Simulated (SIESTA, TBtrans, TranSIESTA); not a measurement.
# Transport through 5 layers of W in Cu(111), on the host's in-plane sites (relaxed at zero bias, lead layers held), part 2 of 3

A study of how the conductance of 5 layers of W in Cu(111), on the host's in-plane sites (relaxed at zero bias, lead layers held) changes with the level of theory. The current runs along the third cell vector; the first and last atoms are layers of the leads.

SIESTA 5.4.2, TranSIESTA 5.4.2 and TBtrans 5.4.2; PBE, numerical atomic orbitals (DZP), PseudoDojo norm-conserving files converted to PSML; other levels are named step by step (the session's first sound run).

So far. Step 2 (Relaxation with the leads held): The path lists 14 of the run's 15 geometries; the energy of the last one is missing from the table. From the first geometry to the last the energy changes by -0.689 eV. Step 3 (One principal layer of the lead): SIESTA lists orbital radii in bohr. The longest on the lead's atoms, 6.29 bohr, is 3.33 Å, so two such orbitals overlap up to 6.66 Å; the nearest atoms of layers two apart are 8.54 Å apart.

In doubt: a PseudoDojo file used here is known to give poor structures and forces, which bears on pressures, cells, forces and phonons.

## (4) The junction at zero bias

This step: PBE, numerical atomic orbitals (DZP), PseudoDojo norm-conserving files converted to PSML; open system by non-equilibrium Green functions (TranSIESTA 5.4.2).

System of this step: 5 layers of W in Cu(111), on the host's in-plane sites as built, then relaxed. The cell holds 18 atoms: 13 Cu and 5 W. Cell: a = 2.574 Å, b = 2.574 Å, c = 41.333 Å, α = 90.0°, β = 90.0°, γ = 60.0°. Regions: left electrode layer, 3 atoms (3 Cu); scattering region, 12 atoms (7 Cu and 5 W); right electrode layer, 3 atoms (3 Cu). The structure's axis is c.

The scattering region is made self-consistent with the leads attached; the density comes from a contour in the complex plane, and the charge is free to flow in or out.

File DEV.fdf:

```
SystemLabel DEV
NumberOfAtoms 18
NumberOfSpecies 2
%block ChemicalSpeciesLabel
  1 29 Cu
  2 74 W
%endblock ChemicalSpeciesLabel
LatticeConstant 1.0 Ang
%block LatticeVectors
  2.573869 0.000000 0.000000
  1.286934 2.229036 0.000000
  0.000000 0.000000 41.332790
%endblock LatticeVectors
AtomicCoordinatesFormat Ang
%block AtomicCoordinatesAndAtomicSpecies
  0.000000 0.000000 1.050777 1
  1.286934 0.743012 3.152332 1
  2.573869 1.486024 5.253887 1
  -0.000004 -0.000003 7.548174 1
  1.286963 0.743029 9.811049 1
  2.573892 1.486038 12.060804 1
  -0.000011 -0.000005 14.453122 2
  1.286948 0.743021 17.025058 2
  2.573874 1.486027 19.613809 2
  0.000038 0.000023 22.203557 2
  1.287006 0.743054 24.780024 2
  2.573864 1.486021 27.169027 1
  0.000007 0.000005 29.425978 1
  1.286939 0.743015 31.668915 1
  2.573869 1.486024 33.892239 1
  0.000000 0.000000 36.078903 1
  1.286934 0.743012 38.180458 1
  2.573869 1.486024 40.282013 1
%endblock AtomicCoordinatesAndAtomicSpecies
XC.Functional GGA
XC.Authors PBE
PAO.BasisSize DZP
PAO.EnergyShift 0.01 Ry
PAO.SplitNorm 0.15
Mesh.Cutoff 300 Ry
ElectronicTemperature 300 K
Spin non-polarized
MaxSCFIterations 200
SCF.MustConverge true
SCF.DM.Tolerance 0.002
SCF.H.Tolerance 0.03 eV
TS.SCF.DM.Tolerance 0.0001
TS.SCF.H.Tolerance 2.205e-04 Ry
SCF.Mixer.Method Pulay
SCF.Mixer.Weight 0.05
SCF.Mixer.History 10
WriteMullikenPop 1
%block kgrid.MonkhorstPack
  10 0 0 0.0
  0 10 0 0.0
  0 0 2 0.0
%endblock kgrid.MonkhorstPack
%block TS.Elecs
  Left
  Right
%endblock TS.Elecs
%block TS.Elec.Left
  HS ELEC.TSHS
  DM-init bulk
  chemical-potential Left
  semi-inf-direction -A3
  electrode-position 1
  bulk true
  Eta 0.0001 eV
  Out-of-core true
  tbt.Out-of-core false
%endblock TS.Elec.Left
%block TS.Elec.Right
  HS ELEC.TSHS
  DM-init bulk
  chemical-potential Right
  semi-inf-direction +A3
  electrode-position end -1
  bulk true
  Eta 0.0001 eV
  Out-of-core true
  tbt.Out-of-core false
%endblock TS.Elec.Right
%block TS.ChemPots
  Left
  Right
%endblock TS.ChemPots
%block TS.ChemPot.Left
  mu V/2
  contour.eq
    begin
      C-Left
      T-Left
    end
%endblock TS.ChemPot.Left
%block TS.Contour.C-Left
  part circle
  from -130.0 eV + V/2 to -10 kT + V/2
  points 40
  method g-legendre
%endblock TS.Contour.C-Left
%block TS.Contour.T-Left
  part tail
  from prev to inf
  points 10
  method g-fermi
%endblock TS.Contour.T-Left
%block TS.ChemPot.Right
  mu -V/2
  contour.eq
    begin
      C-Right
      T-Right
    end
%endblock TS.ChemPot.Right
%block TS.Contour.C-Right
  part circle
  from -130.0 eV - V/2 to -10 kT - V/2
  points 40
  method g-legendre
%endblock TS.Contour.C-Right
%block TS.Contour.T-Right
  part tail
  from prev to inf
  points 10
  method g-fermi
%endblock TS.Contour.T-Right
TS.Elecs.Neglect.Principal true
TS.Contours.Eq.Pole 2.5 eV
%block TS.Contours.nEq
  neq
%endblock TS.Contours.nEq
%block TS.Contour.nEq.neq
  part line
  from -|V|/2 - 5 kT to |V|/2 + 5 kT
  delta 0.02 eV
  method mid-rule
%endblock TS.Contour.nEq.neq
Diag.ParallelOverK true
SaveElectrostaticPotential true
DM.UseSaveDM true
SolutionMethod transiesta
TS.Voltage 0 eV
TS.SCF.dQ.Converge false
TS.Contours.nEq.Eta 0.005 eV
```

Started as:

```sh
$ OMP_NUM_THREADS=1 mpirun -n 4 siesta DEV.fdf > dzp.scf0.out
```

The log of the run:

```text
[set-up: chosen lines alone; mixer, timer, moment and ruler lines and repeats of a warning are left out throughout]
                           *  WELCOME TO SIESTA  *
reinit: Reading from file DEV.fdf
reinit: System Label: DEV
Semicore shell(s) with  8 electrons included in the valence for Cu
Semicore shell(s) with  8 electrons included in the valence for W
# WARNING: This information might be incomplete!
siesta: System type = bulk
initatomlists: Number of atoms, orbitals, and projectors:     18   342   394
redata: Spin configuration                          = none
redata: Mesh Cutoff                                 =   300.0000 Ry
redata: Max. number of SCF Iter                     =      200
Total number of electrons:   317.000000
siesta: k-grid: Number of k-points = 116
Electrode: Left has very few k-points in the semi-infinite direction, at least 20 is recommended.
ts: Voltage                                         =    0.0000 Volts
ts: Electronic temperature                          =  300.000000 K
ts: Solution method                                 =    BTD
ts:           >> Electrodes <<
ts: >> Left
ts:   Semi-infinite direction for electrode         = negative wrt. E3
ts:   Chemical shift                                =    0.000000 eV
ts:   Electronic temperature                        =  300.000000 K
ts:   Bulk H, S in electrode region                 =    T
ts: >> Right
ts:   Semi-infinite direction for electrode         = positive wrt. E3
ts:   Chemical shift                                =    0.000000 eV
ts:   Electronic temperature                        =  300.000000 K
ts:   Bulk H, S in electrode region                 =    T
ts:            >> Residual contour <<
ts:    Number of poles                              =   16
ts:          >> Equilibrium contour <<
 Left principal cell is perfect!
 Right principal cell is perfect!
Attempting to read DM, EDM from TSDE file... Failed...
Attempting to read DM from file... Failed...
transiesta: Initialization run using siesta
InitMesh: MESH = 24 x 24 x 432 = 248832
InitMesh: Mesh cutoff (required, used) =   300.000   301.912 Ry
[...]
iscf     Eharris(eV)        E_KS(eV)     FreeEng(eV)     dDmax    Ef(eV) dHmax(eV)
   scf:    1    -4366.773792   -53073.218055   -53073.319948  3.214229  2.956954**********
   scf:    2  2772475.007640   785866.006233   785865.998256602.592856 63.757117**********
   scf:    3  -300713.915751   -26759.832483   -26759.846364602.216829  6.371440**********
   scf:    4   -73213.616114   -52771.767838   -52771.783462 12.310738  7.265129**********
   scf:    5   -73729.768225   -64148.716691   -64148.733653  1.893592  6.239907**********
[... further lines left out ...]
ts-scf:  198   -81862.068886   -81862.549355   -81862.549355  0.112327 -2.632352110.799939
ts-q:   202.726    56.763     0.385    56.763    -0.489 -0.615E+00
ts-scf:  199   -81846.184035   -81853.025391   -81853.025391  0.373780 -2.632352116.528469
ts-q:   202.708    56.763     0.389    56.763    -0.485 -0.624E+00
ts-scf:  200   -81846.853277   -81850.198294   -81850.198294  0.479678 -2.632352116.388571
SCF_NOT_CONV: SCF did not converge in maximum number of steps (required).
[...]
Stopping Program from Node:    3
```

It took 21 min on 4 MPI ranks of Arm Neoverse V1, shared host; peak memory 0.97 GiB.

No converged result was reached; the numbers in the log don't describe the system.

The cycle did not converge within its cap.

## (5) The junction at zero bias, case periodic cell

This step: PBE, numerical atomic orbitals (DZP), PseudoDojo norm-conserving files converted to PSML; periodic run of the junction (SIESTA 5.4.2).

Changed here: periodic cell. A periodic run needs no contour and no self-energies in its cycle; at zero bias it agrees with the open one where the leads screen well.

DEV.fdf, as its differences from that of step 4:

```diff
@@ -44,6 +44,4 @@
 SCF.MustConverge true
-SCF.DM.Tolerance 0.002
-SCF.H.Tolerance 0.03 eV
-TS.SCF.DM.Tolerance 0.0001
-TS.SCF.H.Tolerance 2.205e-04 Ry
+SCF.DM.Tolerance 0.0001
+SCF.H.Tolerance 0.001 eV
 SCF.Mixer.Method Pulay
@@ -141,5 +139,3 @@
 DM.UseSaveDM true
-SolutionMethod transiesta
-TS.Voltage 0 eV
-TS.SCF.dQ.Converge false
-TS.Contours.nEq.Eta 0.005 eV
+SolutionMethod diagon
+TS.HS.Save true
```

Started as:

```sh
$ OMP_NUM_THREADS=1 mpirun -n 4 siesta DEV.fdf > periodic.scf0.out
```

The log of the run:

```text
[...]
initatomlists: Number of atoms, orbitals, and projectors:     18   342   394
siesta: k-grid: Number of k-points = 116
Attempting to read DM from file... Failed...
InitMesh: MESH = 24 x 24 x 432 = 248832
[...]
iscf     Eharris(eV)        E_KS(eV)     FreeEng(eV)     dDmax    Ef(eV) dHmax(eV)
[...]
scf:   50   -77368.671878   -77368.671885   -77368.690015  0.000087 -1.758520  0.002548
   scf:   51   -77368.671878   -77368.671881   -77368.690015  0.000085 -1.758545  0.001556
   scf:   52   -77368.671880   -77368.671880   -77368.690016  0.000047 -1.758580  0.001882
   scf:   53   -77368.671876   -77368.671878   -77368.690016  0.000053 -1.758553  0.000580
[...]
SCF Convergence by DM+H criterion
max |DM_out - DM_in|         :     0.0000531308
max |H_out - H_in|      (eV) :     0.0005804595
SCF cycle converged after 53 iterations
siesta:         Total =  -77368.671878
siesta:         Fermi =      -1.758553
Job completed
```

Run time: 5.1 min. Hardware: 4 MPI ranks; peak memory 0.97 GiB.

Counted from each run's Fermi level, the end layer's on-site energies lie 0.10 eV from those of the bulk electrode, a step that scatters a little.

## (6) Transmission at zero bias

This step: PBE, numerical atomic orbitals (DZP), PseudoDojo norm-conserving files converted to PSML; Hamiltonian of the periodic cell between leads' self-energies (TBtrans 5.4.2).

T(E) comes from the Green function of the saved Hamiltonian with both leads attached, energy by energy.

File TBT.fdf:

```
TS.Voltage 0 eV
TBT.HS DEV.TSHS
%block TBT.k
  20 0 0 0.0
  0 20 0 0.0
  0 0 1 0.0
%endblock TBT.k
%block TBT.Contour.line
  from -0.62 eV to 0.62 eV
  delta 0.04 eV
  method mid-rule
%endblock TBT.Contour.line
TBT.T.Bulk true
TBT.DOS.Gf true
TBT.T.Eig 0
TBT.Elecs.Eta 0.0001 eV
%include DEV.fdf
```

Started as:

```sh
$ OMP_NUM_THREADS=1 mpirun -n 4 tbtrans TBT.fdf > periodic.tbt0.out
```

The log of the run:

```text
[set-up: chosen lines alone; mixer, timer, moment and ruler lines and repeats of a warning are left out throughout]
                           *  WELCOME TO TBtrans  *
reinit: Reading from file TBT.fdf
reinit: System Label: DEV
tbt: Number of transport k-points = 202
tbt: Electronic temperature (reference)             =  300.0000 K
tbt: No applied bias
tbt:           >> Electrodes <<
tbt: >> Left
tbt:   Chemical shift                               =    0.000000 eV
tbt:   Electronic temperature                       =  300.000000 K
tbt:   Electrode self-energy imaginary Eta          =  0.1000E-03 eV
tbt: >> Right
tbt:   Chemical shift                               =    0.000000 eV
tbt:   Electronic temperature                       =  300.000000 K
tbt:   Electrode self-energy imaginary Eta          =  0.1000E-03 eV
ts:              >> TBtrans contour <<
 Left principal cell is perfect!
 Right principal cell is perfect!
Region (12): [A]-device
  [ 4 -- 15 ]
  [ 1 -- 3 ]
  [ 4 -- 5 ]
  [ 16 -- 18 ]
  [ 13 -- 15 ]
Region (6): [TRI] device region
tbt: [memory] sum of electrode and sparse: 6.768 MB
tbt: Estimated file size of DEV.TBT.nc: 8.253 MB
[...]
Currents (ensure entire Fermi function window):
Left -> Right, V [V] / I [A]:  0.00000     V /  0.00000     A
Left -> Right, V [V] / P [W]:  0.00000     V /  0.00000     W
```

Elapsed: 41 s, on 4 MPI ranks; peak memory 0.19 GiB.

Numbers from this step:

| Property | Result |
| --- | --- |
| transmission at the Fermi level | 0.4110 |
| open channels of the lead | 0.8022 |
| conductance | 0.3898 G₀ |
| conductance per area | 5.26e14 S/m² |

One spin. The transmission by energy, zero at the Fermi level:

| energy (eV) | transmission |
| --- | --- |
| -0.600 | 0.256 |
| -0.560 | 0.238 |
| -0.480 | 0.221 |
| -0.440 | 0.217 |
| -0.360 | 0.226 |
| -0.320 | 0.238 |
| -0.240 | 0.285 |
| -0.200 | 0.289 |
| -0.160 | 0.294 |
| -0.080 | 0.369 |
| -0.040 | 0.376 |
| 0.000 | 0.411 |
| 0.040 | 0.398 |
| 0.080 | 0.360 |
| 0.160 | 0.319 |
| 0.200 | 0.324 |
| 0.240 | 0.322 |
| 0.320 | 0.360 |
| 0.360 | 0.386 |
| 0.440 | 0.377 |
| 0.480 | 0.375 |
| 0.560 | 0.388 |
| 0.600 | 0.433 |

At the mean Fermi level; k in fractions of b1, b2. Transmission by k, the first 40 of 202 rows:

| k1 | k2 | weight | t |
| --- | --- | --- | --- |
| -0.45 | 1.74e-17 | 0.005 | 0.8399 |
| -0.4 | 3.68e-18 | 0.005 | 0.914 |
| -0.35 | -1.00e-17 | 0.005 | 0.9379 |
| -0.3 | 1.25e-17 | 0.005 | 0.03331 |
| -0.25 | 1.56e-17 | 0.005 | 0.9556 |
| -0.2 | 1.84e-18 | 0.005 | 0.01242 |
| -0.15 | 6.27e-18 | 0.005 | 2.52e-4 |
| -0.1 | 9.21e-19 | 0.005 | 1.54e-5 |
| -0.05 | 4.61e-19 | 0.005 | 1.90e-14 |
| 0 | 0 | 0.0025 | 7.15e-15 |
| 0.5 | -3.11e-17 | 0.0025 | 0.98 |
| -0.45 | 0.05 | 0.005 | 0.9765 |
| -0.4 | 0.05 | 0.005 | 0.8785 |
| -0.35 | 0.05 | 0.005 | 0.7897 |
| -0.3 | 0.05 | 0.005 | 0.6821 |
| -0.25 | 0.05 | 0.005 | 0.04506 |
| -0.2 | 0.05 | 0.005 | 0.1034 |
| -0.15 | 0.05 | 0.005 | 9.40e-4 |
| -0.1 | 0.05 | 0.005 | 9.68e-5 |
| -0.05 | 0.05 | 0.005 | 1.14e-12 |
| 0 | 0.05 | 0.005 | 1.90e-14 |
| 0.05 | 0.05 | 0.005 | 1.90e-14 |
| 0.1 | 0.05 | 0.005 | 1.14e-12 |
| 0.15 | 0.05 | 0.005 | 9.67e-5 |
| 0.2 | 0.05 | 0.005 | 9.40e-4 |
| 0.25 | 0.05 | 0.005 | 0.1034 |
| 0.3 | 0.05 | 0.005 | 0.04511 |
| 0.35 | 0.05 | 0.005 | 0.6825 |
| 0.4 | 0.05 | 0.005 | 0.7901 |
| 0.45 | 0.05 | 0.005 | 0.8781 |
| 0.5 | 0.05 | 0.005 | 0.9762 |
| -0.45 | 0.1 | 0.005 | 0.05985 |
| -0.4 | 0.1 | 0.005 | 0.4497 |
| -0.35 | 0.1 | 0.005 | 0.9041 |
| -0.3 | 0.1 | 0.005 | 0.9867 |
| -0.25 | 0.1 | 0.005 | 0.009511 |
| -0.2 | 0.1 | 0.005 | 0.6062 |
| -0.15 | 0.1 | 0.005 | 0.003022 |
| -0.1 | 0.1 | 0.005 | 1.87e-4 |
| -0.05 | 0.1 | 0.005 | 9.68e-5 |

Mulliken DOS an atom, one spin over height of the atomic layer and energy from the Fermi level.

Values in states/eV, 22 rows by 12 columns, each cell a mean:
```
0.18 0.10 0.11 0.30 0.34 0.37 0.34 0.30 0.10 0.11 0.11 0.26
0.17 0.10 0.10 0.22 0.20 0.17 0.20 0.23 0.10 0.11 0.11 0.24
0.17 0.10 0.09 0.19 0.16 0.15 0.16 0.20 0.10 0.11 0.12 0.24
0.17 0.10 0.09 0.19 0.15 0.15 0.16 0.20 0.10 0.11 0.12 0.26
0.18 0.11 0.11 0.31 0.18 0.26 0.18 0.32 0.11 0.12 0.12 0.28
0.18 0.11 0.11 0.26 0.18 0.19 0.18 0.25 0.12 0.12 0.12 0.29
0.19 0.12 0.13 0.28 0.29 0.33 0.30 0.27 0.14 0.12 0.12 0.28
0.19 0.13 0.16 0.31 0.39 0.45 0.39 0.30 0.16 0.13 0.13 0.28
0.20 0.15 0.19 0.38 0.55 0.66 0.54 0.36 0.19 0.14 0.14 0.29
0.21 0.16 0.16 0.26 0.25 0.26 0.24 0.25 0.15 0.15 0.14 0.27
0.22 0.18 0.15 0.27 0.27 0.29 0.26 0.26 0.13 0.15 0.16 0.27
0.25 0.22 0.16 0.29 0.34 0.39 0.34 0.28 0.14 0.18 0.18 0.27
0.26 0.20 0.15 0.27 0.24 0.25 0.24 0.27 0.16 0.27 0.25 0.36
0.24 0.17 0.14 0.26 0.26 0.27 0.26 0.27 0.15 0.21 0.22 0.36
0.20 0.13 0.15 0.30 0.51 0.63 0.52 0.31 0.15 0.15 0.14 0.46
0.19 0.13 0.11 0.16 0.14 0.13 0.15 0.17 0.12 0.14 0.14 0.33
0.18 0.12 0.10 0.16 0.11 0.10 0.12 0.16 0.11 0.13 0.13 0.23
0.17 0.12 0.09 0.13 0.09 0.07 0.09 0.13 0.10 0.13 0.13 0.22
0.16 0.12 0.09 0.13 0.09 0.06 0.09 0.13 0.10 0.13 0.12 0.23
0.16 0.13 0.15 0.30 0.46 0.27 0.46 0.30 0.15 0.15 0.13 0.23
0.17 0.15 0.10 0.15 0.12 0.08 0.12 0.16 0.11 0.15 0.13 0.23
0.18 0.17 0.13 0.19 0.18 0.16 0.19 0.19 0.13 0.16 0.14 0.22
```
Columns: height of the atomic layer (Å) from 7.55 to 33.9 (not evenly spaced); rows upwards: energy from the Fermi level (eV) from -0.6 to 0.6.

One spin. Open channels of the lead against energy, zero at the Fermi level:

| energy (eV) | open channels of the lead |
| --- | --- |
| -0.600 | 0.712 |
| -0.560 | 0.712 |
| -0.520 | 0.697 |
| -0.480 | 0.727 |
| -0.440 | 0.727 |
| -0.400 | 0.727 |
| -0.360 | 0.727 |
| -0.320 | 0.757 |
| -0.280 | 0.787 |
| -0.240 | 0.802 |
| -0.200 | 0.802 |
| -0.160 | 0.802 |
| -0.120 | 0.802 |
| -0.080 | 0.802 |
| -0.040 | 0.802 |
| 0.000 | 0.802 |
| 0.040 | 0.802 |
| 0.080 | 0.802 |
| 0.120 | 0.802 |
| 0.160 | 0.787 |
| 0.200 | 0.787 |
| 0.240 | 0.787 |
| 0.280 | 0.787 |
| 0.320 | 0.787 |
| 0.360 | 0.787 |
| 0.400 | 0.787 |
| 0.440 | 0.817 |
| 0.480 | 0.817 |
| 0.520 | 0.817 |
| 0.560 | 0.817 |
| 0.600 | 0.877 |

One spin; device region. Density of states, device against energy, zero at the Fermi level; read off at these points:

| energy (eV) | density of states, device (states/eV) |
| --- | --- |
| -0.600 | 2.13 |
| -0.560 | 1.86 |
| -0.520 | 1.52 |
| -0.480 | 3.47 |
| -0.440 | 1.46 |
| -0.400 | 1.45 |
| -0.360 | 1.47 |
| -0.320 | 1.62 |
| -0.280 | 1.68 |
| -0.240 | 2.08 |
| -0.200 | 4.16 |
| -0.160 | 2.61 |
| -0.120 | 3.04 |
| -0.080 | 2.85 |
| -0.040 | 3.25 |
| 0.000 | 2.73 |
| 0.040 | 2.55 |
| 0.080 | 2.52 |
| 0.120 | 2.41 |
| 0.160 | 5.04 |
| 0.200 | 2.49 |
| 0.240 | 2.80 |
| 0.280 | 2.21 |
| 0.320 | 2.08 |
| 0.360 | 2.42 |
| 0.400 | 1.86 |
| 0.440 | 1.78 |
| 0.480 | 1.77 |
| 0.520 | 1.87 |
| 0.560 | 2.06 |
| 0.600 | 2.86 |

The conductance is 0.390 G0. By hand: With G0 = 2e²/h = 77.48 µS, G = 0.390 × 77.48 µS = 30.2 µS, a resistance of 33.1 kΩ a cell. Per area that is a resistance of 0.00190 Ω µm², or 0.976 fΩ m² once the contact resistance of the lead's 0.8022 channels (thermal mean) is taken off.

## (7) The junction at zero bias, case basis SZP, periodic cell

This step: PBE, numerical atomic orbitals (SZP), PseudoDojo norm-conserving files converted to PSML; periodic run of the junction (SIESTA 5.4.2).

Changed here: basis SZP, periodic cell. A smaller basis is cheaper as a rule and a larger one more complete; the conductance shows what that is worth. The electrode was run again at this level first.

DEV.fdf, as its differences from that of step 5:

```diff
@@ -36,3 +36,3 @@
 XC.Authors PBE
-PAO.BasisSize DZP
+PAO.BasisSize SZP
 PAO.EnergyShift 0.01 Ry
```

Started as:

```sh
$ OMP_NUM_THREADS=1 mpirun -n 4 siesta DEV.fdf > szp.scf0.out
```

The log of the run:

```text
[...]
initatomlists: Number of atoms, orbitals, and projectors:     18   234   394
siesta: k-grid: Number of k-points = 116
Attempting to read DM from file... Failed...
InitMesh: MESH = 24 x 24 x 432 = 248832
[...]
iscf     Eharris(eV)        E_KS(eV)     FreeEng(eV)     dDmax    Ef(eV) dHmax(eV)
[...]
scf:   50   -77363.162293   -77363.162291   -77363.180768  0.000065 -1.824169  0.004398
   scf:   51   -77363.162302   -77363.162297   -77363.180771  0.000125 -1.824397  0.004021
   scf:   52   -77363.162298   -77363.162297   -77363.180771  0.000018 -1.824429  0.001990
   scf:   53   -77363.162297   -77363.162297   -77363.180771  0.000015 -1.824474  0.000977
[...]
SCF Convergence by DM+H criterion
max |DM_out - DM_in|         :     0.0000150112
max |H_out - H_in|      (eV) :     0.0009765918
SCF cycle converged after 53 iterations
siesta:         Total =  -77363.162297
siesta:         Fermi =      -1.824474
Job completed
```

The job ended after 2.1 min (4 MPI ranks; peak memory 0.85 GiB).

Counted from each run's Fermi level, the end layer's on-site energies lie 0.13 eV from those of the bulk electrode, a step that scatters a little. The largest force on an atom between the electrode layers is 0.35 eV/Å.

(Continued in part 3 of 3.)

[Logs are printed without paths, hosts, clocks, repeated set-up lines and the standing remarks that a program may print on its own settings, such as how far it seeks lower states.]

[Hosts, paths, dates, database ids (printed as entryN), source tags and the programs' standing remarks are cut or masked in the printed files.]

[The hand estimate by Mott's formula is printed only where it lies within 25 % of the full integral.]
